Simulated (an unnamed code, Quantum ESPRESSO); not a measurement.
# Nb2NS2 MXene, 1 layer: capacitance across a vacuum gap, part 2 of 5

Aim: potential against charge for Nb2NS2 MXene, 1 layer facing a metal electrode, and the capacitance that follows.

Quantum ESPRESSO 7.5; plane-wave DFT, LDA, GBRV ultrasoft pseudopotentials; geometry by the unnamed code with PAW datasets.

So far: The starting structure; Relaxation with the unnamed code.

**3. SCF with pw.x: charge -0.0246 e**

ESM with bc3 puts vacuum below and a metal electrode at the cell's upper end, z = c/2, which holds the counter charge and sets the zero of potential. tot_charge counts missing electrons, so a negative value adds electrons. The energies and forces that the log prints for charged cells are not used here.

Level of this step: plane-wave DFT, LDA, GBRV ultrasoft pseudopotentials (Quantum ESPRESSO 7.5).

q0.in

```
&control
  prefix = 'q0'
  outdir = './out'
  pseudo_dir = './pseudo'
  calculation = 'scf'
  tprnfor = .true.
/
&system
  ibrav = 0
  nat = 5
  ntyp = 3
  ecutwfc = 40
  ecutrho = 200
  occupations = 'smearing'
  smearing = 'fd'
  degauss = 0.004
  assume_isolated = 'esm'
  esm_bc = 'bc3'
  tot_charge = -0.0246
/
&electrons
  conv_thr = 1e-08
  mixing_beta = 0.4
  electron_maxstep = 120
  mixing_mode = 'local-TF'
/
ATOMIC_SPECIES
  S   32.0600  s_lda_v1.4.uspp.F.UPF
  Nb  92.9064  nb_lda_v1.uspp.F.UPF
  N   14.0070  n_lda_v1.2.uspp.F.UPF
CELL_PARAMETERS angstrom
  3.30613838108650 0.00000000000000 -0.00000000000000
  -1.65306919054325 2.86319982644767 -0.00000000000000
  -0.00000000000000 -0.00000000000000 22.01895940740000
ATOMIC_POSITIONS crystal
  S   0.333333333333 0.666666666667 -0.079202285500
  Nb  0.666666666667 0.333333333333 -0.006387532339
  N   0.000000000000 0.000000000000 0.045415406289
  Nb  0.333333333333 0.666666666667 0.097218345042
  S   0.666666666667 0.333333333333 0.170033099209
K_POINTS automatic
  24 24 1 0 0 0
```

The run is started by

```sh
$ OMP_NUM_THREADS=1 mpirun -n 4 pw.x -nk 4 -in q0.in > q0.out
```

Output:

```text
Program PWSCF v.7.5 starts
[citation notice left out]

     Parallel version (MPI & OpenMP), running on       4 processor cores
     Number of MPI processes:                 4
     Threads/MPI process:                     1

     MPI processes distributed on     1 nodes
[...]
Current dimensions of program PWSCF are:
     Max number of different atomic species (ntypx) = 10
     Max number of k-points (npk) =  40000
     Max angular momentum in pseudopotentials (lmaxx) =  4
     Message from routine setup:
     using ibrav=0 with symmetry is DISCOURAGED, use correct ibrav instead

     K-points division:     npool     =       4
     Subspace diagonalization in iterative solution of the eigenvalue problem:
     a serial algorithm will be used

     G-vector sticks info
     --------------------
     sticks:   dense  smooth     PW     G-vecs:    dense   smooth      PW
     Sum         547     433    127                67129    48167    8031

     Using Slab Decomposition

     bravais-lattice index     =            0
     lattice parameter (alat)  =       6.2477  a.u.
     unit-cell volume          =    1406.5853 (a.u.)^3
     number of atoms/cell      =            5
     number of atomic types    =            3
     number of electrons       =        43.02
     number of Kohn-Sham states=           26
     kinetic-energy cutoff     =      40.0000  Ry
     charge density cutoff     =     200.0000  Ry
     scf convergence threshold =      1.0E-08
     mixing beta               =       0.4000
     number of iterations used =            8  local-TF  mixing
     Exchange-correlation= SLA  PZ   NOGX NOGC
                           (   1   1   0   0   0   0   0)

     Effective Screening Medium Method
     =================================
     Boundary Conditions: Vacuum-Slab-Metal
     total charge in unit cell        =  -0.0246
     grid points for fit at edges     =        4

     celldm(1)=   6.247696  celldm(2)=   0.000000  celldm(3)=   0.000000
     celldm(4)=   0.000000  celldm(5)=   0.000000  celldm(6)=   0.000000

     crystal axes: (cart. coord. in units of alat)
               a(1) = (   1.000000   0.000000  -0.000000 )
               a(2) = (  -0.500000   0.866025  -0.000000 )
               a(3) = (  -0.000000  -0.000000   6.660024 )

     reciprocal axes: (cart. coord. in units 2 pi/alat)
               b(1) = (  1.000000  0.577350  0.000000 )
               b(2) = (  0.000000  1.154701  0.000000 )
               b(3) = (  0.000000  0.000000  0.150150 )

     PseudoPot. # 1 for S  read from file:
     ./pseudo/s_lda_v1.4.uspp.F.UPF
     Pseudo is Ultrasoft + core correction, Zval =  6.0
     Generated by new atomic code, or converted to UPF format
     Using radial grid of  907 points,  6 beta functions with:
                l(1) =   0
                l(2) =   0
                l(3) =   1
                l(4) =   1
                l(5) =   2
                l(6) =   2
     Q(r) pseudized with  8 coefficients,  rinner =    1.300   1.300   1.300
                                                       1.300   1.300

     PseudoPot. # 2 for Nb read from file:
     ./pseudo/nb_lda_v1.uspp.F.UPF
     Pseudo is Ultrasoft + core correction, Zval = 13.0
     Generated by new atomic code, or converted to UPF format
     Using radial grid of  887 points,  6 beta functions with:
                l(1) =   0
                l(2) =   0
                l(3) =   1
                l(4) =   1
                l(5) =   2
                l(6) =   2
     Q(r) pseudized with  6 coefficients,  rinner =    1.000   1.000   1.000
                                                       1.000   1.000

     PseudoPot. # 3 for N  read from file:
     ./pseudo/n_lda_v1.2.uspp.F.UPF
     Pseudo is Ultrasoft + core correction, Zval =  5.0
     Generated by new atomic code, or converted to UPF format
     Using radial grid of  729 points,  4 beta functions with:
                l(1) =   0
                l(2) =   0
                l(3) =   1
                l(4) =   1
     Q(r) pseudized with  8 coefficients,  rinner =    0.900   0.900   0.900

     atomic species   valence    mass     pseudopotential
     S                 6.00    32.06000     S ( 1.00)
     Nb               13.00    92.90640     Nb( 1.00)
     N                 5.00    14.00700     N ( 1.00)

      6 Sym. Ops. (no inversion) found

   Cartesian axes

     site n.     atom                  positions (alat units)
         1        S      tau(   1) = (  -0.0000000   0.5773503  -0.5274891  )
         2        Nb     tau(   2) = (   0.5000000   0.2886751  -0.0425411  )
         3        N      tau(   3) = (   0.0000000   0.0000000   0.3024677  )
         4        Nb     tau(   4) = (  -0.0000000   0.5773503   0.6474765  )
         5        S      tau(   5) = (   0.5000000   0.2886751   1.1324244  )

     number of k points=    61  Fermi-Dirac smearing, width (Ry)=  0.0040
                       cart. coord. in units 2pi/alat
        k(    1) = (   0.0000000   0.0000000   0.0000000), wk =   0.0034722
        k(    2) = (   0.0000000   0.0481125   0.0000000), wk =   0.0208333
        k(    3) = (   0.0000000   0.0962250   0.0000000), wk =   0.0208333
        k(    4) = (   0.0000000   0.1443376   0.0000000), wk =   0.0208333
        k(    5) = (   0.0000000   0.1924501   0.0000000), wk =   0.0208333
        k(    6) = (   0.0000000   0.2405626   0.0000000), wk =   0.0208333
        k(    7) = (   0.0000000   0.2886751   0.0000000), wk =   0.0208333
        k(    8) = (   0.0000000   0.3367877   0.0000000), wk =   0.0208333
        k(    9) = (   0.0000000   0.3849002   0.0000000), wk =   0.0208333
        k(   10) = (   0.0000000   0.4330127   0.0000000), wk =   0.0208333
[...]
k(   61) = (   0.3333333   0.5773503   0.0000000), wk =   0.0069444

     Dense  grid:    67129 G-vectors     FFT dimensions: (  30,  30, 192)

     Smooth grid:    48167 G-vectors     FFT dimensions: (  25,  25, 180)

     Initial potential from superposition of free atoms

     starting charge      42.9956, renormalised to      43.0246

     negative rho (up, down):  3.135E-03 0.000E+00
     Starting wfcs are   38 randomized atomic wfcs

     Self-consistent Calculation

     iteration #  1     ecut=    40.00 Ry     beta= 0.40
     Davidson diagonalization with overlap
     ethr =  1.00E-02,  avg # of iterations =  1.0

[...]
iteration #  6     ecut=    40.00 Ry     beta= 0.40
[...]
negative rho (up, down):  1.652E-02 0.000E+00

[...]
total energy              =    -305.02606043 Ry
     estimated scf accuracy    <       0.38623764 Ry

     iteration #  7     ecut=    40.00 Ry     beta= 0.40
[...]
negative rho (up, down):  7.388E-03 0.000E+00

[...]
total energy              =    -305.02202766 Ry
     estimated scf accuracy    <       0.42938706 Ry

     iteration #  8     ecut=    40.00 Ry     beta= 0.40
[...]
negative rho (up, down):  2.731E-03 0.000E+00

[...]
total energy              =    -304.90038894 Ry
     estimated scf accuracy    <       0.41433621 Ry

     iteration #  9     ecut=    40.00 Ry     beta= 0.40
[...]
negative rho (up, down):  3.166E-03 0.000E+00

[...]
total energy              =    -304.94963687 Ry
     estimated scf accuracy    <       0.05092853 Ry

     iteration # 10     ecut=    40.00 Ry     beta= 0.40
[...]
negative rho (up, down):  8.075E-04 0.000E+00

[...]
total energy              =    -304.93703459 Ry
     estimated scf accuracy    <       0.05317907 Ry

     iteration # 11     ecut=    40.00 Ry     beta= 0.40
[...]
negative rho (up, down):  4.995E-04 0.000E+00

[...]
total energy              =    -304.94456434 Ry
     estimated scf accuracy    <       0.00641941 Ry

     iteration # 12     ecut=    40.00 Ry     beta= 0.40
[...]
c_bands:  1 eigenvalues not converged
[...]
negative rho (up, down):  9.317E-04 0.000E+00

[...]
total energy              =    -304.95439577 Ry
     estimated scf accuracy    <       0.04283476 Ry

     iteration # 13     ecut=    40.00 Ry     beta= 0.40
[...]
negative rho (up, down):  1.584E-03 0.000E+00

[...]
total energy              =    -304.94958546 Ry
     estimated scf accuracy    <       0.01779972 Ry

     iteration # 14     ecut=    40.00 Ry     beta= 0.40
[...]
negative rho (up, down):  2.772E-03 0.000E+00

[...]
total energy              =    -304.95107728 Ry
     estimated scf accuracy    <       0.00480233 Ry

[...]
iteration # 38     ecut=    40.00 Ry     beta= 0.40
[...]
negative rho (up, down):  3.185E-03 0.000E+00

[...]
total energy              =    -304.95422326 Ry
     estimated scf accuracy    <       0.00000561 Ry

     iteration # 39     ecut=    40.00 Ry     beta= 0.40
[...]
negative rho (up, down):  3.276E-03 0.000E+00

[...]
total energy              =    -304.95413049 Ry
     estimated scf accuracy    <       0.00000058 Ry

     iteration # 40     ecut=    40.00 Ry     beta= 0.40
[...]
negative rho (up, down):  3.302E-03 0.000E+00

[...]
total energy              =    -304.95410923 Ry
     estimated scf accuracy    <       0.00000052 Ry

     iteration # 41     ecut=    40.00 Ry     beta= 0.40
[...]
negative rho (up, down):  3.319E-03 0.000E+00

[...]
total energy              =    -304.95407151 Ry
     estimated scf accuracy    <       0.00000009 Ry

     iteration # 42     ecut=    40.00 Ry     beta= 0.40
[...]
negative rho (up, down):  3.320E-03 0.000E+00

[...]
total energy              =    -304.95408225 Ry
     estimated scf accuracy    <       0.00000042 Ry

     iteration # 43     ecut=    40.00 Ry     beta= 0.40
[...]
negative rho (up, down):  3.320E-03 0.000E+00

[...]
total energy              =    -304.95408415 Ry
     estimated scf accuracy    <       0.00000002 Ry

     iteration # 44     ecut=    40.00 Ry     beta= 0.40
[...]
negative rho (up, down):  3.322E-03 0.000E+00

[...]
total energy              =    -304.95408141 Ry
     estimated scf accuracy    <       0.00000002 Ry

     iteration # 45     ecut=    40.00 Ry     beta= 0.40
[...]
negative rho (up, down):  3.325E-03 0.000E+00

[...]
End of self-consistent calculation

          k = 0.0000 0.0000 0.0000 (  6023 PWs)   bands (ev):

   -58.5532 -58.4427 -35.0052 -34.5286 -34.5286 -34.4208 -34.4208 -34.3825
   -18.7343 -16.1878 -15.8456 -10.0361  -8.9997  -8.9997  -6.7919  -5.2362
    -5.0950  -5.0950  -4.0924  -4.0924  -3.4816  -3.4816  -3.0174  -1.9649
    -1.6108  -1.6108

          k = 0.0000 0.0481 0.0000 (  6039 PWs)   bands (ev):

   -58.5521 -58.4424 -35.0030 -34.5408 -34.5318 -34.4270 -34.4211 -34.3789
   -18.7184 -16.1714 -15.8447 -10.0042  -9.0239  -8.9877  -6.7378  -5.5360
    -5.0835  -4.8809  -4.2520  -4.2211  -3.5086  -3.3588  -2.9530  -1.8930
    -1.6124  -1.5884

          k = 0.0000 0.0962 0.0000 (  6021 PWs)   bands (ev):

   -58.5488 -58.4416 -34.9968 -34.5736 -34.5408 -34.4449 -34.4219 -34.3711
   -18.6727 -16.1233 -15.8404  -9.9110  -9.0830  -8.9535  -6.5978  -5.9299
    -5.0589  -4.8025  -4.5400  -4.4458  -3.6441  -3.1528  -2.7993  -1.7647
    -1.5347  -1.5047

          k = 0.0000 0.1443 0.0000 (  6027 PWs)   bands (ev):

   -58.5434 -58.4403 -34.9876 -34.6206 -34.5546 -34.4723 -34.4238 -34.3640
   -18.6039 -16.0467 -15.8269  -9.7650  -9.1484  -8.9023  -6.4662  -6.2837
    -5.1506  -5.0600  -4.6208  -4.5974  -3.8833  -2.9868  -2.6231  -1.7152
    -1.3314  -1.2849

          k = 0.0000 0.1925 0.0000 (  6015 PWs)   bands (ev):

   -58.5363 -58.4388 -34.9774 -34.6767 -34.5719 -34.5053 -34.4270 -34.3600
   -18.5219 -15.9473 -15.7947  -9.5886  -9.1882  -8.8424  -6.7379  -6.2738
    -5.5539  -5.1367  -4.6788  -4.6770  -4.1674  -2.8681  -2.4626  -1.6722
    -1.0729  -1.0526

          k = 0.0000 0.2406 0.0000 (  5997 PWs)   bands (ev):

   -58.5277 -58.4372 -34.9692 -34.7375 -34.5911 -34.5389 -34.4316 -34.3600
   -18.4388 -15.8358 -15.7300  -9.4510  -9.1454  -8.7835  -7.0601  -6.4311
    -5.7469  -5.2463  -4.8556  -4.6615  -4.4176  -2.7541  -2.3264  -1.6360
    -0.9073  -0.7792

[...]
the Fermi energy is    -2.7170 ev

!    total energy              =    -304.95407361 Ry
     estimated scf accuracy    <          7.9E-09 Ry
     smearing contrib. (-TS)   =      -0.00120446 Ry
     internal energy E=F+TS    =    -304.95286915 Ry

     The total energy is F=E-TS. E is the sum of the following terms:
     one-electron contribution =  -23409.48947047 Ry
     hartree contribution      =   11700.38400276 Ry
     xc contribution           =     -58.84424832 Ry
     ewald contribution        =   11462.99684689 Ry

     convergence has been achieved in  45 iterations

     negative rho (up, down):  3.325E-03 0.000E+00

     Forces acting on atoms (cartesian axes, Ry/au):

     atom    1 type  1   force =     0.00000000    0.00000000    0.02084205
     atom    2 type  2   force =     0.00000000    0.00000000    0.01055204
     atom    3 type  3   force =     0.00000000    0.00000000   -0.00000303
     atom    4 type  2   force =     0.00000000   -0.00000000   -0.01175443
     atom    5 type  1   force =     0.00000000   -0.00000000   -0.01949141

     Total force =     0.032616     Total SCF correction =     0.000527

[...]
=------------------------------------------------------------------------------=
   JOB DONE.
=------------------------------------------------------------------------------=
[...]
```

This step gave:

```
Fermi energy                                                   : -2.717 eV
vacuum line at the lower end of the cell, over the Fermi level : 5.675 eV
slope of the potential above                                   : -0.4705 eV/Å
vacuum line at the upper end of the cell, over the Fermi level : 2.717 eV
```

The potential energy, planar mean oscillates, so the rows of the table below give means over windows of 2.41 Å about each position, cut where the curve ends. Its maxima inside the range that stand out by 2 % of the span (Å: eV): -1.0: -5.30, 0.7: -9.84, 1.4: -9.81, 3.1: -5.41, 5.6: 5.11. Its minima: -1.7: -12.4, -0.1: -26.1, 1.0: -11.5, 2.2: -26.0, 3.7: -12.4.

Electrostatic potential energy of an electron; zero at the Fermi level. The potential energy, planar mean by z; means over each step:

z (Å), potential energy, planar mean (eV) and a bar from the least value:
```
    -9.80        5.7 ##############################
    -7.39        5.7 ##############################
    -4.98        5.7 ##############################
    -2.57       -1.2 ####################
    -0.16      -14.2 
     2.25      -14.2 
     4.66       -0.9 ####################
     7.07        4.6 ############################
     9.48        3.4 ###########################
```

The run needed 45 iterations to bring the estimated error under 1e-08 Ry.

Inside the slab this potential holds the local part of the pseudopotentials, which can be repulsive at the nuclei; only its value in the vacuum has a meaning of its own.

Gauss's law asks for a slope of 180.95 q/A = -0.470 eV/Å in the gap; the run gives -0.471.

(Continued in part 3 of 5.)

[Logs are printed without paths, hosts, clocks, repeated set-up lines and the standing remarks that a program may print on its own settings, such as how far it seeks lower states.]

[Hosts, paths, dates, database ids (printed as entryN), source tags and the programs' standing remarks are cut or masked in the printed files.]

[Maps of the electrostatic potential energy from the unnamed code leave out the sawtooth potential of an applied field or a dipole correction, so their vacuum need not be flat; planar profiles and work functions include it.]
